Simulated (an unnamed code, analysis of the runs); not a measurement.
# A defect in a wire: Ag wire along [110], 3 atoms a period, Pd in place of one Ag

Wanted: the relaxed defect and the transmission past it, beside the channels of the perfect wire.

Main program and level: unnamed code; DFT PBE, plane waves, PAW; relaxation of a wire's period, in the first sound run; inputs show where later runs differ.

Most raw output is cut from this account.

## (1) The structure

The cell holds 3 atoms: 3 Ag. Its edges and angles: a = 8.875 Å, b = 9.734 Å, c = 2.934 Å, α = 90.0°, β = 90.0°, γ = 90.0°. Vacuum lies along a and b. The structure's axis is c.

Coordinates:

```cif
data_structure
_symmetry_space_group_name_H-M 'P 1'
_symmetry_Int_Tables_number 1
_cell_length_a 8.8750
_cell_length_b 9.7340
_cell_length_c 2.9345
_cell_angle_alpha 90.000
_cell_angle_beta 90.000
_cell_angle_gamma 90.000
_cell_volume 253.51
loop_
_atom_site_label
_atom_site_type_symbol
_atom_site_fract_x
_atom_site_fract_y
_atom_site_fract_z
_atom_site_occupancy
Ag1 Ag 0.38310 0.65076 0.00000 1
Ag2 Ag 0.38310 0.34929 0.00000 1
Ag3 Ag 0.61690 0.50003 0.50000 1
```

## (2) Relaxing the period

Band widths follow the bond lengths, so the wire is relaxed first. The atoms and the third cell vector are free; the box across stays fixed as vacuum. A Fermi-Dirac smearing is set since the result may be a metal. The pressure printed is a third of the stress's trace over the whole box, vacuum included; only the stress along the axis is relaxed.

Input file input.yaml:

```yaml
crystal:
  lattice:
    - [8.875, 0.0, 0.0]
    - [0.0, 9.734, 0.0]
    - [0.0, 0.0, 2.9344931419]
  atoms:
    - { symbol: Ag, position: [0.383098592, 0.650759517, 0.0] }
    - { symbol: Ag, position: [0.383098592, 0.349291144, 0.0] }
    - { symbol: Ag, position: [0.616901408, 0.500025331, 0.5] }
kpoints:
  mp_grid: { grid: [1, 1, 28] }
scf:
  occupations: { method: fermi_dirac, width: 0.05 }
hamiltonian:
  xc: pbe
relax:
  cell: { fix: [a, b, alpha, beta, gamma] }
  max_steps: 60
```

The run is started by

```sh
> dft run input.yaml --threads 16 --pin off --max-ram 61440MiB --backend cuda --events-out ev --progress --plain --runs-dir out
```

Wall time 2.6 s (1 × NVIDIA GB200 with 16 threads of Arm Neoverse V2, shared host); peak memory 1.2 GiB.

The steps of the relaxation:

| step | energy less that of the first step (eV) | largest force component (eV/Å) | pressure (GPa) | volume (Å³) |
| --- | --- | --- | --- | --- |
| 1 | 0.0000 | 0.5755 | -1.19 | 253.51 |
| 2 | -0.1632 | 0.1252 | -0.08 | 242.41 |
| 3 | -0.1838 | 0.1004 | 0.26 | 235.37 |
| 4 | -0.1857 | 0.0186 | 0.09 | 236.54 |
| 5 | -0.1859 | 0.0042 | 0.09 | 236.44 |
| 6* | -0.1840 | 0.0042 | 0.09 | 236.44 |

Relaxation steps marked * repeat the geometry before them on a plane-wave basis chosen anew for their cell, so energy and pressure can jump there.

Forces are held to the 4 operations that the run works with; a distortion that breaks them can't arise in this run.

| cell as run | before | after | change |
| --- | --- | --- | --- |
| c (Å) | 2.934 | 2.737 | -6.7 % |

The atoms that moved most (Å, along periodic axes as changes of fractional coordinates times the final cell, across vacuum about the mean position):

| atom | dx | dy | dz | length |
| --- | --- | --- | --- | --- |
| Ag3 | -0.038 | 0.000 | 0.000 | 0.038 |
| Ag2 | 0.019 | 0.032 | 0.000 | 0.037 |
| Ag1 | 0.019 | -0.032 | 0.000 | 0.037 |

Final coordinates:

```cif
data_structure
_symmetry_space_group_name_H-M 'P 1'
_symmetry_Int_Tables_number 1
_cell_length_a 8.8750
_cell_length_b 9.7340
_cell_length_c 2.7369
_cell_angle_alpha 90.000
_cell_angle_beta 90.000
_cell_angle_gamma 90.000
_cell_volume 236.44
loop_
_atom_site_label
_atom_site_type_symbol
_atom_site_fract_x
_atom_site_fract_y
_atom_site_fract_z
_atom_site_occupancy
Ag1 Ag 0.38521 0.64746 0.00000 1
Ag2 Ag 0.38521 0.35259 0.00000 1
Ag3 Ag 0.61267 0.50003 0.50000 1
```

Numbers from this step:

* energy at zero smearing: -22769.0102 eV
* cell length along the wire: 2.737 Å

The cell's length comes to 2.737 Å with spin left out.

## (3) The wire at its relaxed period

This step: DFT PBE, plane waves, PAW; channels and complex bands of a perfect wire (unnamed code).

At the relaxed period the Bloch states of the perfect wire are found at each energy: those that move forward count the open channels, and those that decay describe how a disturbance dies away inside the wire itself. An energy step of 0.035 eV is under the 0.039 eV that the program asks for its thermal average at 300 K.

Input file input.yaml:

```yaml
crystal:
  lattice:
    - [8.875, 0.0, 0.0]
    - [0.0, 9.734, 0.0]
    - [0.0, 0.0, 2.7369329878]
  atoms:
    - { symbol: Ag, position: [0.385212037, 0.647460533, 0.0] }
    - { symbol: Ag, position: [0.385212037, 0.352590129, 0.0] }
    - { symbol: Ag, position: [0.612674518, 0.500025331, 0.5] }
kpoints:
  mp_grid: { grid: [1, 1, 30] }
scf:
  occupations: { method: fermi_dirac, width: 0.05 }
hamiltonian:
  xc: pbe
output:
  transmission:
    e_range: [-1.5, 1.5]
    de: 0.035
    kmesh: [1, 1]
    reduced_basis: true
    leads: [[0, 0]]
```

Elapsed: 19 s, on 1 × NVIDIA GB200 with 16 threads; peak memory 5.3 GiB.

Numbers from this step:

```
energy at zero smearing                        : -22769.0098 eV
channels of the lower lead                     : 3
conductance of the lead as this run defines it : 3.000 G₀
band gap on the path through both edges        : 0 eV
```

Table of open channels of the lead, one spin by energy, zero at the Fermi level:

| energy (eV) | open channels of the lead, one spin |
| --- | --- |
| -1.500 | 1 |
| -1.395 | 1 |
| -1.290 | 1 |
| -1.185 | 1 |
| -1.115 | 1 |
| -1.010 | 1 |
| -0.905 | 1 |
| -0.800 | 1 |
| -0.695 | 2 |
| -0.590 | 2 |
| -0.485 | 2 |
| -0.415 | 2 |
| -0.310 | 3 |
| -0.205 | 3 |
| -0.100 | 3 |
| 0.005 | 3 |
| 0.110 | 3 |
| 0.215 | 3 |
| 0.285 | 3 |
| 0.390 | 3 |
| 0.495 | 3 |
| 0.600 | 3 |
| 0.705 | 3 |
| 0.810 | 3 |
| 0.915 | 3 |
| 0.985 | 3 |
| 1.090 | 3 |
| 1.195 | 3 |
| 1.300 | 3 |
| 1.405 | 3 |

The slowest values at each energy, most degenerate partners merged, listed up to 1.5 1/Å. Im kz of the slowest decaying states against energy, zero at the Fermi level:

| energy (eV) | decay 1 (Å⁻¹) | decay 2 (Å⁻¹) | decay 3 (Å⁻¹) | decay 4 (Å⁻¹) |
| --- | --- | --- | --- | --- |
| -1.500 | 0.347 | 0.395 | 0.400 | 0.425 |
| -1.395 | 0.334 | 0.388 | 0.425 | 0.430 |
| -1.290 | 0.315 | 0.378 | 0.435 | 0.449 |
| -1.185 | 0.289 | 0.363 | 0.440 | 0.472 |
| -1.115 | 0.267 | 0.352 | 0.442 | 0.482 |
| -1.010 | 0.227 | 0.332 | 0.444 | 0.486 |
| -0.905 | 0.172 | 0.307 | 0.446 | 0.488 |
| -0.800 | 0.0741 | 0.277 | 0.446 | 0.490 |
| -0.695 | 0.241 | 0.446 | 0.491 | 0.551 |
| -0.590 | 0.195 | 0.444 | 0.492 | 0.550 |
| -0.485 | 0.128 | 0.442 | 0.492 | 0.549 |
| -0.415 | 0.0388 | 0.440 | 0.491 | 0.547 |
| -0.310 | 0.436 | 0.490 | 0.545 | 0.638 |
| -0.205 | 0.431 | 0.488 | 0.542 | 0.655 |
| -0.100 | 0.425 | 0.485 | 0.538 | 0.673 |
| 0.005 | 0.419 | 0.481 | 0.533 | 0.689 |
| 0.110 | 0.411 | 0.477 | 0.528 | 0.706 |
| 0.215 | 0.402 | 0.472 | 0.522 | 0.722 |
| 0.285 | 0.396 | 0.469 | 0.518 | 0.732 |
| 0.390 | 0.386 | 0.463 | 0.510 | 0.743 |
| 0.495 | 0.374 | 0.456 | 0.502 | 0.745 |
| 0.600 | 0.361 | 0.449 | 0.493 | 0.747 |
| 0.705 | 0.347 | 0.440 | 0.484 | 0.749 |
| 0.810 | 0.331 | 0.431 | 0.473 | 0.750 |
| 0.915 | 0.313 | 0.421 | 0.461 | 0.751 |
| 0.985 | 0.300 | 0.414 | 0.452 | 0.752 |
| 1.090 | 0.279 | 0.403 | 0.439 | 0.752 |
| 1.195 | 0.254 | 0.390 | 0.424 | 0.752 |
| 1.300 | 0.226 | 0.376 | 0.408 | 0.751 |
| 1.405 | 0.192 | 0.361 | 0.390 | 0.751 |

By hand: the program gives 2.6906 × 10^14 S/m² over the cell's cross-section of 86.39 Å² = 8.639 × 10^-19 m², so one cell conducts 2.324 × 10^-4 S. Divided by G0 = 2e²/h = 7.748 × 10^-5 S this is 3.00 G0, a resistance of 4.30 kΩ.

At the computed energy nearest the Fermi level there are 3 channels a spin, and the thermal average gives 3.00 G₀.

## (4) Relaxation of the scattering region

This step: DFT PBE, plane waves, PAW; relaxation of a junction in a wire, ends held (unnamed code).

System of this step: Ag wire along [110], 3 atoms a period, Pd in place of one Ag. The cell holds 27 atoms: 26 Ag and 1 Pd. Cell: a = 8.875 Å, b = 9.734 Å, c = 24.632 Å, α = 90.0°, β = 90.0°, γ = 90.0°. Regions: held atoms, 18 atoms (18 Ag); free atoms, 9 atoms (8 Ag and 1 Pd). Vacuum lies along a and b. The structure's axis is c.

9 atoms at the defect are free to relax, while 18 stay where the perfect wire has them, so that the ends still repeat as a lead.

Input file input.yaml:

```yaml
crystal:
  lattice:
    - [8.875, 0.0, 0.0]
    - [0.0, 9.734, 0.0]
    - [0.0, 0.0, 24.6323968904]
  atoms:
    - { symbol: Ag, position: [0.385212037, 0.647460533, 0.0] }
    - { symbol: Ag, position: [0.385212037, 0.352590129, 0.0] }
    - { symbol: Ag, position: [0.612674518, 0.500025331, 0.055555556] }
    - { symbol: Ag, position: [0.385212037, 0.647460533, 0.111111111] }
    - { symbol: Ag, position: [0.385212037, 0.352590129, 0.111111111] }
    - { symbol: Ag, position: [0.612674518, 0.500025331, 0.166666667] }
    - { symbol: Ag, position: [0.385212037, 0.647460533, 0.222222222] }
    - { symbol: Ag, position: [0.385212037, 0.352590129, 0.222222222] }
[... 15 atom lines left out ...]
    - { symbol: Ag, position: [0.612674518, 0.500025331, 0.833333333] }
    - { symbol: Ag, position: [0.385212037, 0.647460533, 0.888888889] }
    - { symbol: Ag, position: [0.385212037, 0.352590129, 0.888888889] }
    - { symbol: Ag, position: [0.612674518, 0.500025331, 0.944444444] }
magnetization:
  spin_polarized: true
kpoints:
  mp_grid: { grid: [1, 1, 2] }
scf:
  occupations: { method: fermi_dirac, width: 0.1 }
hamiltonian:
  xc: pbe
relax:
  constraints:
    - { sites: [0, 1, 2, 3, 4, 5, 6, 7, 8, 18, 19, 20, 21, 22, 23, 24, 25, 26] }
  f_tol: 0.04
  max_steps: 35
```

Wall time 13 s (1 × NVIDIA GB200 with 16 threads); peak memory 1.8 GiB; 38 s of CPU time.

Step by step:

| step | energy less that of the first step (eV) | largest force component (eV/Å) |
| --- | --- | --- |
| 1 | 0.0000 | 0.7476 |
| 2 | -0.0737 | 0.3555 |
| 3 | -0.1048 | 0.0503 |
| 4 | -0.1455 | 0.1619 |
| 5 | -0.1942 | 0.1574 |
| 6 | -0.2370 | 0.0930 |
| 7 | -0.2557 | 0.0377 |
| 8 | -0.2557 | 0.0379 |
| 9 | -0.2657 | 0.0376 |
| 10 | -0.2721 | 0.0484 |
| 11 | -0.2739 | 0.1211 |
| 12 | -0.2756 | 0.0496 |
| 13 | -0.2762 | 0.0114 |

The atoms that moved most (Å):

| atom | dx | dy | dz | length |
| --- | --- | --- | --- | --- |
| Ag13 | 1.064 | 0.711 | -0.004 | 1.280 |
| Pd14 | -0.038 | 1.121 | -0.006 | 1.122 |
| Ag12 | 0.294 | -0.092 | -0.005 | 0.308 |
| Ag15 | 0.283 | -0.092 | 0.008 | 0.298 |
| Ag16 | 0.075 | -0.116 | -0.232 | 0.270 |
| Ag10 | 0.091 | -0.119 | 0.218 | 0.265 |
| Ag11 | 0.138 | -0.034 | 0.141 | 0.200 |
| Ag17 | 0.118 | -0.034 | -0.150 | 0.194 |

This step gave:

* energy at zero smearing: -204303.2400 eV

The largest force component on a free atom ends at 0.011 eV/Å, under the limit of 0.04. Pd ends nearest to Ag at 2.70 Å, Ag at 2.73 Å, Ag at 2.73 Å, Ag at 2.84 Å, Ag at 2.84 Å, Ag at 3.00 Å and Ag at 3.00 Å. 1 atom of the wire itself, hydrogen apart, moved by over 0.45 Å, up to 1.28 Å.

## (5) The open system

This step: DFT PBE, plane waves, PAW; transmission of a junction in a wire (unnamed code).

The cell is now read as a scatterer between two semi-infinite leads, named by two sites one period apart. The scattering states in its self-consistent potential are matched to the leads' states at each energy. One point across is taken, as for a wire in vacuum.

Input file input.yaml:

```yaml
crystal:
  lattice:
    - [8.875, 0.0, 0.0]
    - [0.0, 9.734, 0.0]
    - [0.0, 0.0, 24.6323968904]
  atoms:
    - { symbol: Ag, position: [0.385212037, 0.647460533, -1.0e-10] }
    - { symbol: Ag, position: [0.385212037, 0.352590129, -1.0e-10] }
    - { symbol: Ag, position: [0.612674518, 0.500025331, 0.0555555559] }
    - { symbol: Ag, position: [0.385212037, 0.647460533, 0.1111111109] }
    - { symbol: Ag, position: [0.385212037, 0.352590129, 0.1111111109] }
    - { symbol: Ag, position: [0.612674518, 0.500025331, 0.1666666669] }
    - { symbol: Ag, position: [0.385212037, 0.647460533, 0.2222222219] }
    - { symbol: Ag, position: [0.385212037, 0.352590129, 0.2222222219] }
[... 15 atom lines left out ...]
    - { symbol: Ag, position: [0.612674518, 0.500025331, 0.8333333329] }
    - { symbol: Ag, position: [0.385212037, 0.647460533, 0.8888888889] }
    - { symbol: Ag, position: [0.385212037, 0.352590129, 0.8888888889] }
    - { symbol: Ag, position: [0.612674518, 0.500025331, 0.9444444444] }
kpoints:
  mp_grid: { grid: [1, 1, 4] }
scf:
  occupations: { method: fermi_dirac, width: 0.05 }
hamiltonian:
  xc: pbe
output:
  transmission:
    e_range: [-1.5, 1.5]
    de: 0.035
    kmesh: [1, 1]
    reduced_basis: true
    leads: [[24, 0]]
  dos: { projected: true, e_range: [-4, 3] }
  write_potential: true
  write_density: true
  volumetric_format: npy
  elf: true
```

Elapsed: 21 s, on 1 × NVIDIA GB200 with 16 threads; peak memory 8.1 GiB; 3.9 min of CPU time.

Numbers from this step:

* energy at zero smearing: -204303.1814 eV
* transmission at the Fermi level (a spin, zone mean): 2.820
* potential step in the lower lead: 11.7 meV
* conductance of the junction: 2.814 G₀

Transmission, one spin against energy, zero at the Fermi level:

energy (eV), transmission, one spin and a bar:
```
    -1.50       0.10 #
    -1.40       0.22 ##
    -1.36       0.74 ########
    -1.29       0.01 
    -1.19       0.99 ##########
    -1.08       0.96 ##########
    -0.97       0.95 ##########
    -0.87       0.96 ##########
    -0.77       0.99 ##########
    -0.69       1.05 ###########
    -0.59       1.23 #############
    -0.48       1.46 ###############
    -0.38       1.81 ###################
    -0.28       2.35 ########################
    -0.17       2.66 ###########################
    -0.07       2.78 #############################
     0.01       2.82 #############################
     0.04       2.83 #############################
     0.14       2.86 #############################
     0.25       2.87 ##############################
     0.35       2.88 ##############################
     0.46       2.89 ##############################
     0.56       2.90 ##############################
     0.67       2.91 ##############################
     0.74       2.91 ##############################
     0.84       2.92 ##############################
     0.95       2.92 ##############################
     1.05       2.91 ##############################
     1.16       2.91 ##############################
     1.26       2.89 ##############################
     1.37       2.85 #############################
     1.48       2.79 #############################
```

Open channels of the lead, one spin against energy, zero at the Fermi level:

| energy (eV) | open channels of the lead, one spin |
| --- | --- |
| -1.500 | 1 |
| -1.395 | 1 |
| -1.290 | 1 |
| -1.185 | 1 |
| -1.115 | 1 |
| -1.010 | 1 |
| -0.905 | 1 |
| -0.800 | 1 |
| -0.695 | 2 |
| -0.590 | 2 |
| -0.485 | 2 |
| -0.415 | 3 |
| -0.310 | 3 |
| -0.205 | 3 |
| -0.100 | 3 |
| 0.005 | 3 |
| 0.110 | 3 |
| 0.215 | 3 |
| 0.285 | 3 |
| 0.390 | 3 |
| 0.495 | 3 |
| 0.600 | 3 |
| 0.705 | 3 |
| 0.810 | 3 |
| 0.915 | 3 |
| 0.985 | 3 |
| 1.090 | 3 |
| 1.195 | 3 |
| 1.300 | 3 |
| 1.405 | 3 |

By hand: the program gives 2.5238 × 10^14 S/m² over the cell's cross-section of 86.39 Å² = 8.639 × 10^-19 m², so one cell conducts 2.180 × 10^-4 S. Divided by G0 = 2e²/h = 7.748 × 10^-5 S this is 2.81 G0, a resistance of 4.59 kΩ.

The conductance is 2.81 G₀, with 3 channels a spin open in the lead. The lead's Hamiltonian steps by 11.7 meV, which the program lets pass, though it counts in the error estimate.

## (6) Landauer integrals

This step: Landauer integrals over the computed T(E), interpolated linearly between its energies (analysis of the runs above).

Conductance and thermopower are moments of T(E) over the thermal window; sliding the window along E stands for a gate that leaves T(E) rigid.

Numbers from this step:

* conductance at 300 K, interpolated from T(E): 2.814 G₀
* thermopower at 300 K: -1.234 μV/K
* Lorenz number over L0: 0.9945

T(E) held rigid; rough near sharp steps of T(E). Conductance at 300 K against shift of the leads' level:

| shift of the leads' level (eV) | conductance at 300 K (G₀) |
| --- | --- |
| -1.150 | 0.936 |
| -1.100 | 0.964 |
| -1.050 | 0.959 |
| -0.950 | 0.956 |
| -0.900 | 0.96 |
| -0.850 | 0.968 |
| -0.800 | 0.982 |
| -0.700 | 1.06 |
| -0.650 | 1.12 |
| -0.600 | 1.21 |
| -0.550 | 1.31 |
| -0.450 | 1.56 |
| -0.400 | 1.74 |
| -0.350 | 1.97 |
| -0.300 | 2.21 |
| -0.200 | 2.57 |
| -0.150 | 2.67 |
| -0.100 | 2.74 |
| -0.050 | 2.79 |
| 0.050 | 2.83 |
| 0.100 | 2.85 |
| 0.150 | 2.86 |
| 0.200 | 2.87 |
| 0.300 | 2.88 |
| 0.350 | 2.88 |
| 0.400 | 2.89 |
| 0.450 | 2.89 |
| 0.550 | 2.90 |
| 0.600 | 2.90 |
| 0.650 | 2.91 |
| 0.700 | 2.91 |
| 0.800 | 2.92 |
| 0.850 | 2.92 |
| 0.900 | 2.92 |
| 0.950 | 2.92 |
| 1.050 | 2.91 |
| 1.100 | 2.91 |
| 1.150 | 2.91 |

T(E) held rigid; rough near sharp steps of T(E). The thermopower at 300 K by shift of the leads' level:

| shift of the leads' level (eV) | thermopower at 300 K (μV/K) |
| --- | --- |
| -1.150 | -14.4 |
| -1.050 | 0.478 |
| -1.000 | 0.158 |
| -0.900 | -0.914 |
| -0.850 | -1.64 |
| -0.750 | -5.43 |
| -0.650 | -10.1 |
| -0.600 | -11.5 |
| -0.500 | -12.5 |
| -0.450 | -14.4 |
| -0.350 | -17.7 |
| -0.300 | -14.8 |
| -0.200 | -7.30 |
| -0.100 | -2.95 |
| -0.050 | -1.89 |
| 0.050 | -0.848 |
| 0.100 | -0.623 |
| 0.200 | -0.385 |
| 0.300 | -0.289 |
| 0.350 | -0.269 |
| 0.450 | -0.224 |
| 0.500 | -0.212 |
| 0.600 | -0.178 |
| 0.650 | -0.156 |
| 0.750 | -0.0993 |
| 0.850 | -0.0362 |
| 0.900 | -0.00652 |
| 1.000 | 0.0736 |
| 1.050 | 0.122 |
| 1.150 | 0.286 |

The two levels move by half the bias each and T(E) is held rigid. Table of current from the zero-bias T(E) by bias:

| bias (V) | current from the zero-bias T(E) (μA) |
| --- | --- |
| 0.000 | 0 |
| 0.100 | 21.8 |
| 0.200 | 43.5 |
| 0.300 | 65.1 |
| 0.400 | 86.3 |
| 0.500 | 107 |
| 0.600 | 127 |
| 0.700 | 146 |
| 0.800 | 165 |
| 0.900 | 182 |
| 1.000 | 199 |
| 1.100 | 216 |
| 1.200 | 232 |
| 1.300 | 248 |
| 1.400 | 263 |
| 1.500 | 279 |
| 1.600 | 294 |
| 1.700 | 309 |
| 1.800 | 324 |
| 1.900 | 339 |
| 2.000 | 354 |

By hand, Mott's formula: S = −(π²k²T/3e) d ln T/dE, and π²k²T/3e = 7.33 μV/K × eV at 300 K. The computed T is 2.78 at -0.065 eV and 2.84 at +0.075 eV, so d ln T/dE ≈ 0.152 per eV and S ≈ -1.12 μV/K, against -1.23 from the integrals.

The thermopower is -1.23 μV/K. The Lorenz ratio is 0.99, where the Wiedemann-Franz law gives 1. Moving the level by up to 0.1 eV either way gives -3.0 to -0.62 μV/K.

## (7) Summary of results

| Property | Result |
| --- | --- |
| conductance of the perfect wire | 3.00 G₀ |
| conductance, Pd in place of one Ag | 2.81 G₀ |
| thermopower, Pd in place of one Ag | -1.23 μV/K |

**Reading.** Summed over the computed window, 87 % of the lead's open channels pass the defect; the conductance at 300 K is 2.81 G₀. With Pd in place of one Ag, 94 % of the conductance of that run's own lead (3.00 G₀) is left, so it scatters little at the Fermi level. Transport is coherent and elastic here: the atoms are frozen, so scattering by vibrations plays no part. A junction with open d shells ran without spin, after the few moments seeded in its relaxation died away; moments on all d atoms were not tried.

[Logs are printed without paths, hosts, clocks, repeated set-up lines and the standing remarks that a program may print on its own settings, such as how far it seeks lower states.]

[Hosts, paths, dates, database ids (printed as entryN), source tags and the programs' standing remarks are cut or masked in the printed files.]
